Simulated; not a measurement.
# Is SrCuSn in the AlB2 type a stable metal?, part 2 of 2

Question: is the lattice of SrCuSn in the AlB2 type stable, and if so, what are its coupling constant and resistivity?

DFT PBEsol, scalar-relativistic, plane waves, PAW; PAW set soft_1.

So far, lowest on path (cm⁻¹): step 5 (lattice stability: q 2×2×2, k 4×4×4) -82.9. The relaxed cell has a = 4.632, c = 3.999 Å (conventional setting).

The structure was built from a prototype and need not be the compound's stable phase.

## 6. Lattice stability: q 3×3×2, k 6×6×6

An imaginary mode on so few k-points may come from the sampling, so the phonons are repeated with another q and k mesh.

Input file input.yaml:

```yaml
crystal:
  lattice:
    - [4.6318935387, -2.8395e-06, 0.0]
    - [-2.3159443103, 4.0113388919, 0.0]
    - [0.0, 0.0, 3.9988959654]
  atoms:
    - { symbol: Sr, position: [0.0, 0.0, 0.0] }
    - { symbol: Sn, position: [0.3333333333, 0.6666666667, 0.5] }
    - { symbol: Cu, position: [0.6666666667, 0.3333333333, 0.5] }
kpoints:
  mp_grid: { grid: [6, 6, 6] }
hamiltonian:
  xc: pbesol
  pseudopotentials: { kind: paw, paw: { folder: soft_1 }, xc_functional: pbe }
scf:
  occupations: { method: methfessel_paxton, width: 0.2 }
output:
  eigenvalues: true
phonons:
  method: dfpt
  qmesh: [3, 3, 2]
  temperatures: { t_max: 1000, t_step: 50 }
  qpath:
    path:
      - [[0.0, 0.0, 0.0], [0.5, 0.0, 0.0], [0.33333333, 0.33333333, 0.0], [0.0, 0.0, 0.0], [0.0, 0.0, 0.5], [0.5, 0.0, 0.5], [0.33333333, 0.33333333, 0.5], [0.0, 0.0, 0.5]]
      - [[0.5, 0.0, 0.5], [0.5, 0.0, 0.0]]
      - [[0.33333333, 0.33333333, 0.5], [0.33333333, 0.33333333, 0.0]]
    npoints: 10
```

Command:

```
$ dft run input.yaml --threads 4 --pin off --max-ram 12288MiB --backend cpu --events-out ev --progress --plain --runs-dir out
```

Wall time 2.2 min (4 threads of Intel Xeon Platinum 8488C (Sapphire Rapids), shared host); peak memory 1.1 GiB.

This step gave:

- share of imaginary modes in the plain interpolation between solved wavevectors: 0.022
- highest frequency, solved or plainly interpolated: 177.9 cm⁻¹

Solved on the 3×3×2 mesh alone; all other wavevectors are interpolated. The phonon branches at the labelled points (cm⁻¹):

```
    point  branch 1  branch 2  branch 3  branch 4  branch 5  branch 6  branch 7  branch 8  branch 9
        Γ         0         0         0       114       122       122       129       161       161
  halfway        44        46        78       110       116       118       122       158       168
        M        66        80       103       103       108       109       134       143       174
  halfway        71        83       102       103       105       107       136       149       170
        K        76        89       102       102       103       103       138       157       162
  halfway        52        54        85       109       114       120       120       159       167
        Γ         0         0         0       114       122       122       129       161       161
  halfway        40        48        48       102       116       116       124       163       163
        A        53        76        76        88       106       106       120       165       165
  halfway        -4        85        86        87       105       123       132       160       164
        L       -34        81        93        96       105       132       133       165       165
  halfway       -36        79        89       110       110       133       133       149       175
        H       -37        77        90       114       125       132       132       137       178
  halfway       -21        84        84        94       107       125       133       155       168
        A        53        76        76        88       106       106       120       165       165
jump to L       -34        81        93        96       105       132       133       165       165
  halfway        44        78        94       100       108       122       135       154       170
        M        66        80       103       103       108       109       134       143       174
jump to H       -37        77        90       114       125       132       132       137       178
  halfway        47        84        91        98       119       122       138       148       170
        K        76        89       102       102       103       103       138       157       162
```

Lowest modes at the softest wavevector of the mesh. The modes at q = (0.333, 0.333, 0.500) (shares of kinetic energy by element, %) (negative means imaginary):

```
mode  frequency (cm⁻¹)  Sr %  Sn %  Cu %
   1             -36.7    26    74     0
   2              77.3    11     0    89
   3              89.6    30    52    18
   4             114.4    89     0    11
   5             124.7    44     0    56
   6             132.0    74    26     0
```

Displacements in mode 1 (-36.7 cm⁻¹), the largest set to 1, in the home cell (x, y, z of the real part, then of the imaginary part):
```
Sr1  0.00 -0.49  0.00  0.49  0.00  0.00
Sn2  0.00  0.00 -1.00  0.00  0.00  0.00
Cu3  0.00  0.00  0.00  0.00  0.00  0.00
```

Displacements in mode 6 (132.0 cm⁻¹), the largest set to 1, in the home cell (x, y, z of the real part, then of the imaginary part):
```
Sr1  0.00  1.00  0.00 -1.00  0.00  0.00
Sn2  0.00  0.00 -0.72  0.00  0.00  0.00
Cu3  0.00  0.00  0.00  0.00  0.00  0.00
```

The modes has structure finer than the step of the table below, so its rows give means over 5 cm⁻¹, whole bins alone (the curve runs from -45.8 to 193 cm⁻¹). Peaks (cm⁻¹: height): Cu 83.4: 0.0377, 100.0: 0.0388, 133.0: 0.0559, 167.6: 0.0439; Sn -24.7: 0.00962, 15.8: 0.0138, 89.4: 0.0325, 167.6: 0.0512; Sr 112.0: 0.0875, 128.5: 0.0505, 169.1: 0.0146.

Phonopy on the run's constants, 15x15x15 mesh, Gaussian sigma 2.0 cm⁻¹. Modes against wavenumber; means over each step; values in 1/cm⁻¹/cell:

```
wavenumber (cm⁻¹)       Cu       Sn       Sr
              -40   2.1e-5   5.9e-4   2.1e-4
              -35   3.1e-4  0.00569  0.00209
              -30   4.8e-4  0.00611  0.00225
              -25   7.2e-4  0.00858  0.00317
              -20   4.9e-4  0.00389  0.00142
              -15   2.8e-4  0.00175   6.2e-4
              -10   9.0e-5   5.5e-4   1.9e-4
               -5   8.3e-6   3.0e-5   1.4e-5
                0   8.6e-5   3.5e-4   1.5e-4
                5   7.6e-5   3.2e-4   1.3e-4
               10   5.9e-4  0.00269  0.00114
               15  0.00177   0.0113  0.00463
               20  0.00174  0.00755  0.00353
               25  0.00265  0.00811  0.00410
               30  0.00266  0.00884  0.00428
               35  0.00254  0.00950  0.00466
               40  0.00269   0.0117  0.00541
               45  0.00279  0.00885  0.00475
               50  0.00300  0.00948  0.00510
               55  0.00353   0.0122  0.00676
               60  0.00410   0.0121  0.00738
               65  0.00524   0.0158  0.00981
               70  0.00622   0.0189   0.0116
               75   0.0102   0.0209   0.0122
               80   0.0278   0.0231   0.0127
               85   0.0356   0.0248   0.0114
               90   0.0346   0.0299   0.0133
               95   0.0318   0.0286   0.0213
              100   0.0380   0.0258   0.0256
              105   0.0375   0.0161   0.0442
              110   0.0370   0.0150   0.0805
              115   0.0301   0.0143   0.0730
              120   0.0200   0.0111   0.0475
              125   0.0186   0.0140   0.0446
              130   0.0394   0.0140   0.0454
              135   0.0427  0.00799   0.0213
              140  0.00753  0.00221  0.00210
              145  0.00439  0.00655  0.00225
              150   0.0112   0.0194  0.00853
              155   0.0220   0.0321   0.0140
              160   0.0299   0.0345   0.0102
              165   0.0392   0.0427  0.00883
              170   0.0330   0.0407   0.0126
              175  0.00786   0.0111  0.00467
              180   6.3e-4  0.00103   5.2e-4
              185   4.3e-6   6.6e-6   2.6e-6
              190        0        0        0
```

No LO-TO term; unit eigenvectors of the mass-weighted matrix. The modes at Γ (shares of kinetic energy by element, %):

```
mode  frequency (cm⁻¹)  symmetry  Sr %  Sn %  Cu %
   1               0.0   unnamed    32    44    24
   2               0.0   unnamed    32    44    24
   3               0.0   unnamed    32    44    24
   4             114.5      A2''     7    17    76
   5             121.6        E'    62     7    31
   6             121.6        E'    62     7    31
   7             128.6      A2''    61    39     0
   8             160.9        E'     6    49    46
   9             160.9        E'     6    49    46
```

Displacements in mode 4 (114.5 cm⁻¹), the largest set to 1:
```
Sr1  0.00  0.00 -0.25
Sn2  0.00  0.00 -0.35
Cu3  0.00  0.00  1.00
```

Displacements in mode 8 (160.9 cm⁻¹), the largest set to 1:
```
Sr1  0.00 -0.30  0.00
Sn2  0.00  0.76  0.00
Cu3  0.00 -1.00  0.00
```

Among the solved wavevectors the lowest mode, translations apart, is -36.7 cm⁻¹, imaginary.

## 7. Results

```
phonon run of the rows without a label of their own : PBEsol, q 3×3×2, k 6×6×6
softest mode on the q mesh                          : -36.7 cm⁻¹ at q = (0.333, 0.333, 0.5)
highest frequency, solved or plainly interpolated   : 178 cm⁻¹
```

The lattice is dynamically unstable at this level: a mode at q = (0.333, 0.333, 0.5) is imaginary, 36.7i cm⁻¹, so no harmonic coupling constant or resistivity is defined for this structure. These meshes are coarse, and single modes of a metal can move by tens of cm⁻¹ with the k mesh. The mode is weak and these meshes are coarse, so a denser k mesh or another smearing could remove it. The phonon runs are not spin-polarised. The PAW files were made for PBE; under other functionals the run regenerates their frozen core. The structure was built by hand as an ordered model, and its stability against other phases was not tested.

[Logs are printed without paths, hosts, clocks, repeated set-up lines and the standing remarks that a program may print on its own settings, such as how far it seeks lower states.]

[Hosts, paths, dates, database ids (printed as entryN), source tags and the programs' standing remarks are cut or masked in the printed files.]
